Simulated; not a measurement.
# From PBE to G0W0: SnSe2/SnSe2 (1T bilayer)

Aim: the quasiparticle gap of SnSe2/SnSe2 (1T bilayer), starting from PBE.

Program: an electronic-structure code. Level of theory: PBE, then G0W0 on it, plane waves, PAW. Results are calculated unless marked as measured.

## (1) Starting point

The cell holds 6 atoms: 2 Sn and 4 Se. Cell: a = 3.870 Å, b = 3.870 Å, c = 46.000 Å, α = 90.0°, β = 90.0°, γ = 120.0°. Regions: layer 1 (SnSe2), 3 atoms (1 Sn and 2 Se); layer 2 (SnSe2), 3 atoms (1 Sn and 2 Se). Vacuum lies along c.

The start is a generated structure, not a measured one. At the settings of the band run the largest force is still 0.09 eV/Å. The Coulomb interaction is cut off across the vacuum.

## (2) Relaxation

The structure is relaxed first.

This step: DFT, PBE-D3(BJ), plane waves, PAW; PAW set soft_1.

input.yaml reads:

```yaml
crystal:
  lattice:
    - [3.87, 0.0, 0.0]
    - [-1.935, 3.3515183126, 0.0]
    - [0.0, 0.0, 46.0]
  atoms:
    - { symbol: Sn, position: [0.0, 0.0, 0.4319565218] }
    - { symbol: Se, position: [0.3333333333, 0.6666666667, 0.4663043478] }
    - { symbol: Se, position: [0.6666666667, 0.3333333333, 0.3976086956] }
    - { symbol: Sn, position: [0.6666666667, 0.3333333333, 0.5680434782] }
    - { symbol: Se, position: [0.0, 0.0, 0.6023913044] }
    - { symbol: Se, position: [0.3333333333, 0.6666666667, 0.5336956522] }
  periodic: [true, true, false]
kpoints:
  mp_grid: { grid: [6, 6, 1] }
hamiltonian:
  xc: pbe
  dispersion: d3bj
  pseudopotentials: { kind: paw, paw: { folder: soft_1 } }
scf:
  occupations: { method: fermi_dirac, width: 0.02 }
relax:
  f_tol: 0.01
  max_steps: 100
  cell: {}
```

On the command line:

```sh
$ dft run input.yaml --threads 4 --pin off --max-ram 17510MiB --backend cpu --events-out ev --progress --plain --runs-dir out
```

Numbers of over 12 decimals in the logs are rounded to 6 here.

Output:

```text
Engine: dft, x86_64-unknown-linux-gnu
Pseudopotentials: kind: paw
Pseudopotential: Sn, paw, valence charge 14, recommended cutoff 420 eV (normal), soft_1/Sn.paw
Pseudopotential: Se, paw, valence charge 16, recommended cutoff 420 eV (normal), soft_1/Se.paw
Functional definition: PBE
  parameter kappa = 0.804
  parameter beta = 0.066725
  exchange = pbe_x(kappa = kappa, mu = beta*pi^2/3)
  correlation = pbe_c(beta = beta)
Crystal: 6 atoms, lattice volume = 596.637 Å³
Basis set: ecut = 420 eV, 11769 PW (Γ), exchange–correlation on 54×54×640 points (8 copies of the dense FFT grid, shifted against one another)
Bands: 56, of which v1, the nominal top of the filled ones, is band 46 counted from 1 (45 counted from 0)
Symmetry: 12 space group operations
Space group: P-3m1 (ITA 164), of the structure as read, at distance tolerance 8.4e-5 Å
k-points: 7 of 36
Non-local potential: Sn, projectors of the file, l = 0: 2, l = 1: 2, l = 2: 2, l = 3: 1
Non-local potential: Se, projectors of the file, l = 0: 2, l = 1: 2, l = 2: 3, l = 3: 1
PAW form: soft (Blöchl's): semilocal exchange-correlation on the pseudo side does not see the compensation charge
PAW one-centre angular grid: Sn, 590 points (default); XC on 64 Gauss nodes
PAW one-centre angular grid: Se, 590 points (default); XC on 64 Gauss nodes
Initial density: superposition of atomic densities (neutral atoms: chi_scale 0, normalization atom)
Initial wavefunctions: pseudopotential atomic-orbital guess
Functional: x = pbe(κ = 0.804, μ = 0.219515), c = pbe(β = 0.066725)
iter 1 solved again at ethr=2.27e-3 eV; its pass at ethr=3.10e-3 eV (dr2=2.09e0 eV) is discarded
SCF iter   1: F=—  HF=-33929.025623 eV  |F-HF|=—  |Δ(HF+E_count)|=         —  Δρ=1.51e-2  dr2=2.09e0  ethr=2.27e-3  ⟨swp⟩=1.6  Hψ=2535  notcnv=0
preconditioner: auto → Resta (q_TF=auto, 1.998 Å⁻¹)  ε∞=1.5  [insulator: Δε(μ)=0.864 eV  Ē_g=15.574 eV  σ=0.020 eV  W_gap=1.00  n_scr=94 (ndim 8)  ℏωp=11.0 eV  f_vac=0.717  D(μ)=0.00/eV (n_scr^D=0)  ε∞_Penn≈1.5  vacuum switching on, ρ_ref=1.8e-2 e/Å³]
SCF iter   2: F=—  HF=-33928.511578 eV  |F-HF|=—  |Δ(HF+E_count)|=   5.14e-1  Δρ=6.55e-3  dr2=3.38e-1  ethr=2.27e-3  ⟨swp⟩=4.3  Hψ=748  notcnv=0
SCF iter   3: F=—  HF=-33928.509603 eV  |F-HF|=—  |Δ(HF+E_count)|=   1.98e-3  Δρ=3.97e-3  dr2=4.11e-1  ethr=3.67e-4  ⟨swp⟩=4.1  Hψ=795  notcnv=0  defer=27
SCF iter   4: F=—  HF=-33928.505931 eV  |F-HF|=—  |Δ(HF+E_count)|=   3.67e-3  Δρ=2.96e-3  dr2=3.59e-1  ethr=3.67e-4  ⟨swp⟩=4.0  Hψ=556  notcnv=0  defer=27
SCF iter   5: F=—  HF=-33928.475547 eV  |F-HF|=—  |Δ(HF+E_count)|=   3.04e-2  Δρ=1.37e-3  dr2=5.16e-2  ethr=3.67e-4  ⟨swp⟩=2.7  Hψ=552  notcnv=0  defer=23
SCF iter   6: F=—  HF=-33928.471493 eV  |F-HF|=—  |Δ(HF+E_count)|=   4.05e-3  Δρ=3.54e-4  dr2=2.52e-3  ethr=5.61e-5  ⟨swp⟩=3.0  Hψ=544  notcnv=0  defer=23
SCF iter   7: F=—  HF=-33928.471317 eV  |F-HF|=—  |Δ(HF+E_count)|=   1.76e-4  Δρ=7.38e-5  dr2=1.10e-4  ethr=2.73e-6  ⟨swp⟩=2.0  Hψ=537  notcnv=0  defer=23
SCF iter   8: F=—  HF=-33928.471328 eV  |F-HF|=—  |Δ(HF+E_count)|=   1.06e-5  Δρ=1.68e-5  dr2=1.65e-6  ethr=1.20e-7  ⟨swp⟩=2.7  Hψ=575  notcnv=0  defer=23
SCF iter   9: F=—  HF=-33928.471353 eV  |F-HF|=—  |Δ(HF+E_count)|=   2.51e-5  Δρ=4.48e-6  dr2=1.27e-7  ethr=1.80e-9  ⟨swp⟩=3.3  Hψ=787  notcnv=0  defer=23
SCF iter  10: F=-33928.471353 eV  HF=-33928.471353 eV  |F-HF|=6.37e-9  |Δ(HF+E_count)|=   5.22e-8  Δρ=6.82e-7  dr2=8.13e-9  ethr=1.09e-10  ⟨swp⟩=6.4  Hψ=1634  notcnv=0
SCF 1 converged in 10 iterations: F = -33928.471353 eV  dr2 = 8.13e-9
  greatest PAW one-centre occupation: 1.000 electrons in one spin orbital (limit 2), on the Se atom at site 4 (counted from 0), in its partial waves of l = 2
relax step   1: F+E_penalty+E_count = -33928.47135296 eV  Δ(F+E_penalty+E_count) = +0.000e0 eV  max|allowed force component| = 2.607e-1 eV/Å  Δτ_max = 0.0000 Å  P = -1.491 N/m  Ω = 596.637 Å³  fix = [c, alpha, beta]  reactions: c -0.000 N/m  (10 SCF iters, dr2 threshold 1.00e-7 eV, accepted)
[...]
relax step   2: F+E_penalty+E_count = -33928.58841124 eV  Δ(F+E_penalty+E_count) = -1.171e-1 eV  max|allowed force component| = 1.093e-1 eV/Å  Δτ_max = 0.1952 Å  P = -0.502 N/m  Ω = 586.017 Å³  energy of the carried Pulay correction = +1.824e-4 eV  fix = [c, alpha, beta]  reactions: c -0.000 N/m  (7 SCF iters, dr2 threshold 6.00e-7 eV, accepted)
[...]
relax step   3: F+E_penalty+E_count = -33928.58798324 eV  Δ(F+E_penalty+E_count) = +4.280e-4 eV  max|allowed force component| = 2.827e-1 eV/Å  Δτ_max = 0.1315 Å  P = +1.346 N/m  Ω = 578.793 Å³  energy of the carried Pulay correction = +3.083e-4 eV  fix = [c, alpha, beta]  (7 SCF iters, dr2 threshold 6.00e-7 eV, rejected (line search))
[...]
relax step   4: F+E_penalty+E_count = -33928.60059457 eV  Δ(F+E_penalty+E_count) = -1.218e-2 eV  max|allowed force component| = 2.774e-2 eV/Å  Δτ_max = 0.0647 Å  P = +0.057 N/m  Ω = 581.973 Å³  energy of the carried Pulay correction = +2.527e-4 eV  fix = [c, alpha, beta]  reactions: c +0.000 N/m  (11 SCF iters, accepted)
[...]
relax step   5: F+E_penalty+E_count = -33928.60351267 eV  Δ(F+E_penalty+E_count) = -2.918e-3 eV  max|allowed force component| = 3.451e-2 eV/Å  Δτ_max = 0.0428 Å  P = +0.136 N/m  Ω = 581.751 Å³  energy of the carried Pulay correction = +2.565e-4 eV  fix = [c, alpha, beta]  reactions: c +0.000 N/m  (8 SCF iters, dr2 threshold 4.81e-8 eV, accepted)
[...]
relax step   6: F+E_penalty+E_count = -33928.60414344 eV  Δ(F+E_penalty+E_count) = -6.308e-4 eV  max|allowed force component| = 2.647e-3 eV/Å  Δτ_max = 0.0221 Å  P = -0.008 N/m  Ω = 582.273 Å³  energy of the carried Pulay correction = +2.474e-4 eV  fix = [c, alpha, beta]  reactions: c -0.000 N/m  (6 SCF iters, dr2 threshold 7.45e-8 eV, accepted)
[...]
relax step   7: F+E_penalty+E_count = -33928.60389982 eV  Δ(F+E_penalty+E_count) = +2.436e-4 eV  max|allowed force component| = 2.605e-3 eV/Å  Δτ_max = 0.0000 Å  P = -0.007 N/m  Ω = 582.273 Å³  fix = [c, alpha, beta]  reactions: c -0.000 N/m  stress off target by 7.42e-3 N/m on what of the cell is left free  SCF on the basis re-selected at this cell (its energy is not comparable with the rows above)  (7 SCF iters)
basis re-selected at this cell: Δ(F+E_penalty+E_count) = +2.436e-4 eV, ΔP = +0.000 N/m vs the last step (what re-selecting the basis moved, of the pressure what is left beyond the Pulay correction that the steps carried, after the strain that the cell walked since its last selection, with what the two solves' SCF thresholds leave and, on support functions, any second-order correction that the steps lacked; it is no m [...]
SCF converged after 7 iterations
Free energy (F): -33928.603900 eV
Harris-Foulkes:  -33928.603900 eV  (|F-HF|=1.96e-10)
Internal energy: -33928.603900 eV  (E = F + TS)
E sigma→0 (E₀):  -33928.603900 eV
Fermi energy:    -5.581859 eV
--- Per-component energies (eV) ---
  E_band       = -2998.043047
  E_kinetic    = 778.865806
  E_local      = -451578.179022  (includes V_loc(G=0)·N_el)
  E_nonlocal   = -1127.299794
  E_hartree    = 225427.323905
  E_xc         = -590.347135
  E_vxc        = -519.880249  (∫ρ·V_xc dr)
  E_paw        = -17263.526760  (= ΣΔE_a)
  E_vpaw       = -1406.196279  (= ΣTr[D̂ρ^β])
  E_aug_tail   = -0.000946  (compensation charges beyond the density's cutoff)
  E_ewald      = 210426.266945
  E_disp       = -1.706897  (pairwise vdW)
  E_smearing   = -0.000000  (= −TS)
  E_closure    = -0.000000  (closes the sum)
  Σ components = -33928.603900   (vs F -33928.603900, Δ=0.00e0)
--- Forces (eV/Å), atoms counted from 1 ---
  atom   1  Sn     0.00000000    -0.00000000    -0.00045370
  atom   2  Se     0.00000000    -0.00000000    -0.00260455
  atom   3  Se    -0.00000000     0.00000000    -0.00114760
  atom   4  Sn    -0.00000000     0.00000000     0.00045370
  atom   5  Se     0.00000000    -0.00000000     0.00114760
  atom   6  Se    -0.00000000     0.00000000     0.00260455
  max |Σ_I F_I| component: 3.47e-18 eV/Å
--- 2D stress c σ (N/m, compression-positive) ---
       -0.007418      -0.000000       0.000000
       -0.000000      -0.007418       0.000000
        0.000000       0.000000      -0.000000
  P = ½ c Tr σ = -0.0074 N/m
--- Relaxed structure (6 steps of the walk, 5 accepted, 1 SCFs on fresh bases) ---
  F+E_penalty+E_count = -33928.60389982 eV   max|allowed force component| = 2.605e-3 eV/Å   (the final SCF, on the basis selected at the relaxed cell)
  cell:  # Å, volume = 582.2725 Å³
    - [3.823129, 0, 0]
    - [-1.911564, 3.310927, 0]
    - [0, 0, 46.0]
  atoms:
    - { symbol: Sn, position: [2.880360295801174e-18, 0, 0.425408] }
    - { symbol: Se, position: [0.333333, 0.666667, 0.460220] }
    - { symbol: Se, position: [0.666667, 0.333333, 0.390612] }
    - { symbol: Sn, position: [0.666667, 0.333333, 0.574592] }
    - { symbol: Se, position: [-3.077831972032825e-18, 0, 0.609388] }
    - { symbol: Se, position: [0.333333, 0.666667, 0.539780] }
```

The job ended after 15 s (4 threads of AMD EPYC 9R14 (Zen 4), shared host; peak memory 1.3 GiB).

Relaxation path:

```tsv
step	energy less that of the first step (eV)	largest force component (eV/Å)	volume (Å³)
1	0.0000	0.2607	596.64
2	-0.1171	0.1093	586.02
3	-0.1166	0.2827	578.79
4	-0.1292	0.0277	581.97
5	-0.1322	0.0345	581.75
6	-0.1328	0.0026	582.27
7*	-0.1325	0.0026	582.27
```

Relaxation steps marked * repeat the geometry before them on a plane-wave basis chosen anew for their cell, so energy and pressure can jump there. Relaxation step 3 was tried and not accepted.

The run keeps the 12 symmetry operations that it works with, so distortions that break them were not tested.

```tsv
cell as run	before	after	change
a (Å)	3.870	3.823	-1.2 %
b (Å)	3.870	3.823	-1.2 %
```

The atoms that moved most (Å, along periodic axes as changes of fractional coordinates times the final cell, across vacuum about the mean position):

```tsv
atom	dx	dy	dz	length
Se5	0.000	0.000	0.322	0.322
Se3	0.000	0.000	-0.322	0.322
Sn1	0.000	0.000	-0.301	0.301
Sn4	0.000	0.000	0.301	0.301
Se6	0.000	0.000	0.280	0.280
Se2	0.000	0.000	-0.280	0.280
```

Final coordinates:

```cif
data_structure
_symmetry_space_group_name_H-M 'P 1'
_symmetry_Int_Tables_number 1
_cell_length_a 3.8231
_cell_length_b 3.8231
_cell_length_c 46.0000
_cell_angle_alpha 90.000
_cell_angle_beta 90.000
_cell_angle_gamma 120.000
_cell_volume 582.27
loop_
_atom_site_label
_atom_site_type_symbol
_atom_site_fract_x
_atom_site_fract_y
_atom_site_fract_z
_atom_site_occupancy
Sn1 Sn 0.00000 0.00000 0.42541 1
Se2 Se 0.33333 0.66667 0.46022 1
Se3 Se 0.66667 0.33333 0.39061 1
Sn4 Sn 0.66667 0.33333 0.57459 1
Se5 Se 0.00000 0.00000 0.60939 1
Se6 Se 0.33333 0.66667 0.53978 1
```

## (3) Bands along the symmetry lines

Levels along a band path and on the mesh show where this functional puts the band edges.

This step: DFT, PBE, plane waves, PAW; PAW set soft_1.

The cell differs from the one that the last finished run ended in (c 46.000 → 43.300 Å).

input.yaml reads:

```yaml
crystal:
  lattice:
    - [3.8231287535, 0.0, 0.0]
    - [-1.9115643767, 3.3109266225, 0.0]
    - [0.0, 0.0, 43.3]
  atoms:
    - { symbol: Sn, position: [0.0, 0.0, 0.4207572842] }
    - { symbol: Se, position: [0.3333333333, 0.6666666667, 0.4577396926] }
    - { symbol: Se, position: [0.6666666667, 0.3333333333, 0.383790764] }
    - { symbol: Sn, position: [0.6666666667, 0.3333333333, 0.5792427158] }
    - { symbol: Se, position: [0.0, 0.0, 0.616209236] }
    - { symbol: Se, position: [0.3333333333, 0.6666666667, 0.5422603074] }
  periodic: [true, true, false]
kpoints:
  mp_grid: { grid: [6, 6, 1] }
  band_path:
    path:
      - [0, 0, 0]
      - [0.5, 0, 0]
      - [0.3333333333333, 0.3333333333333, 0]
      - [0, 0, 0]
    npoints: 10
hamiltonian:
  xc: pbe
  pseudopotentials: { kind: paw, paw: { folder: soft_1 } }
scf:
  occupations: { method: fermi_dirac, width: 0.02 }
  n_extra_bands: 6
output:
  eigenvalues: true
  forces: true
  stress: true
  write_density: true
  write_potential: true
  elf: true
  volumetric_format: npy
```

Output:

```text
[...]
Crystal: 6 atoms, lattice volume = 548.096 Å³
Basis set: ecut = 420 eV, 10681 PW (Γ), exchange–correlation on 54×54×600 points (8 copies of the dense FFT grid, shifted against one another)
Bands: 52, of which v1, the nominal top of the filled ones, is band 46 counted from 1 (45 counted from 0)
Symmetry: 12 space group operations
[...]
k-points: 7 of 36
[...]
SCF iter  11: F=-33926.896998 eV  HF=-33926.896998 eV  |F-HF|=2.77e-8  |Δ(HF+E_count)|=   1.92e-7  Δρ=1.69e-6  dr2=2.87e-8  ethr=1.09e-10  ⟨swp⟩=10.9  Hψ=3162  notcnv=0
SCF 1 converged in 11 iterations: F = -33926.896998 eV  dr2 = 2.87e-8
[...]
NSCF: frozen V_eff on 31 k-points
SCF converged after 11 iterations
Free energy (F): -33926.896998 eV
[...]
Internal energy: -33926.896998 eV  (E = F + TS)
E sigma→0 (E₀):  -33926.896998 eV
Fermi energy:    -5.581851 eV
[...]
--- Forces (eV/Å), atoms counted from 1 ---
  atom   1  Sn     0.00000000     0.00000000    -0.03707000
  atom   2  Se     0.00000000     0.00000000     0.00031780
  atom   3  Se     0.00000000    -0.00000000    -0.09066456
  atom   4  Sn    -0.00000000    -0.00000000     0.03707000
  atom   5  Se     0.00000000     0.00000000     0.09066456
  atom   6  Se    -0.00000000    -0.00000000    -0.00031780
  max |Σ_I F_I| component: 1.07e-17 eV/Å
--- 2D stress c σ (N/m, compression-positive) ---
        2.271504      -0.000000       0.000000
        0.000000       2.271504       0.000000
        0.000000       0.000000       0.000000
  P = ½ c Tr σ = 2.2715 N/m
--- Band table (eV; the first three rows and the last of 7) ---
  k-point 0: bands = [... 42 lower, -6.0586, -6.0586, -6.0090, -6.0090, -4.5687, -4.0183, -2.8716, -2.7919, ... 2 higher]
  k-point 1: bands = [... 42 lower, -7.0613, -6.5913, -6.0077, -5.9466, -3.8217, -3.5979, -2.1827, -1.9205, ... 2 higher]
  k-point 2: bands = [... 42 lower, -6.9981, -6.4507, -6.2268, -6.1555, -4.7375, -4.6190, -1.9459, -1.5799, ... 2 higher]
  k-point 6: bands = [... 42 lower, -7.1961, -6.8601, -6.8601, -6.5247, -4.1952, -4.1952, -1.0353, -0.8112, ... 2 higher]
```

Elapsed: 6.4 s, on 4 threads; peak memory 1.3 GiB.

This step gave:

| Item | Value |
| --- | --- |
| filled bands | 46 |
| gap | 0.7041 eV |
| valence top at | k = (0.100, 0.000, 0.000) |
| conduction bottom at | M |
| least direct gap | 1.046 eV |
| cell height | 43.3 Å |
| thickness between outer atoms | 10.06 Å |
| ionisation potential (top face) | 5.936 eV |
| electron affinity (top face) | 5.232 eV |

Over mesh and path the gap is 0.704 eV, from k = (0.100, 0.000, 0.000) to k = (0.500, 0.000, 0.000). The least direct gap found is 1.046 eV, at k = (0.500, 0.000, 0.000).

Electronic bands along the path, in eV, zero at the top of the highest nominally filled band:

```tsv
point	band 43	band 44	band 45	band 46	band 47	band 48	band 49	band 50
Γ	-0.12	-0.12	-0.07	-0.07	1.37	1.92	3.06	3.14
halfway	-1.19	-0.57	-0.17	-0.10	1.74	1.87	3.92	4.31
M	-0.99	-0.59	-0.42	-0.34	0.70	0.78	3.91	4.21
halfway	-1.12	-0.89	-0.85	-0.53	1.45	1.54	4.84	5.06
K	-1.26	-0.92	-0.92	-0.59	1.74	1.74	4.90	5.12
halfway	-1.04	-0.94	-0.68	-0.31	2.08	2.21	4.57	4.70
Γ	-0.12	-0.12	-0.07	-0.07	1.37	1.92	3.06	3.14
```

ELF in the ca plane at fractional y = 0.000, with atoms of Sn and Se within 0.2 Å of it. It is the smooth field of the valence electrons, not physical close to the nuclei.

Ten even steps from '0' (0.00) to '9' (0.76), each cell a mean:
```
00000000000000000001232000232100000000000002
00000000000000000112333222333211000011221112
00000000000000012456664333456654100135665432
00000000000000125788886323578887400368998643
00000000000000136899986312589998500389999743
00000000000000136899986322588998400379999643
00000000000000013578875333577876300257877533
00000000000000001234553333345432100023443222
00000000000000000001233101233100000000000002
00000000000000000000232000132100000000000002
```
Columns run along c (16.0 Å, from fractional 0.22 to 0.59 of the cell), rows up along a (3.8 Å). Atoms in or near the plane, at fractional coordinates: Sn at (0.42, 0.00).

Valence density in the ca plane at fractional y = 0.000, with atoms of Sn and Se within 0.2 Å of it. It is the smooth field of the valence electrons, not physical close to the nuclei.

Ten steps, logarithmic in the rise over the least value, from '0' (0 e/Å³) to '9' (11 e/Å³), each cell a mean:
```
00000000000000000000125898631000000000000001
00000000000000000001123566421100000000011111
00000000000000000011222233222110000001111111
00000000000000000112222211222221000011222222
00000000000000000122322111223221000012333332
00000000000000000122222111222221000012233222
00000000000000000012222222222211000001222222
00000000000000000001122444321110000000111111
00000000000000000000124787521100000000000011
00000000000000000000125899731000000000000001
```
Columns run along c (16.0 Å, from fractional 0.22 to 0.59 of the cell), rows up along a (3.8 Å). Atoms in or near the plane, at fractional coordinates: Sn at (0.42, 0.00).

[end of part 1 of 2]

[Paths, hosts, dates, memory and timing lines, banners, echoed tables and standing remarks are left out of the program output.]

[Logs are printed without paths, hosts, clocks, repeated set-up lines and the standing remarks that a program may print on its own settings, such as how far it seeks lower states.]

[Runs of the session that timed out or met a known fault of the program may be left out.]

[Cells called generated may have been cut or substituted from an entry of the Crystallography Open Database or the Materials Project.]

[Hosts, paths, dates, database ids (printed as entryN), source tags and the programs' standing remarks are cut or masked in the printed files.]
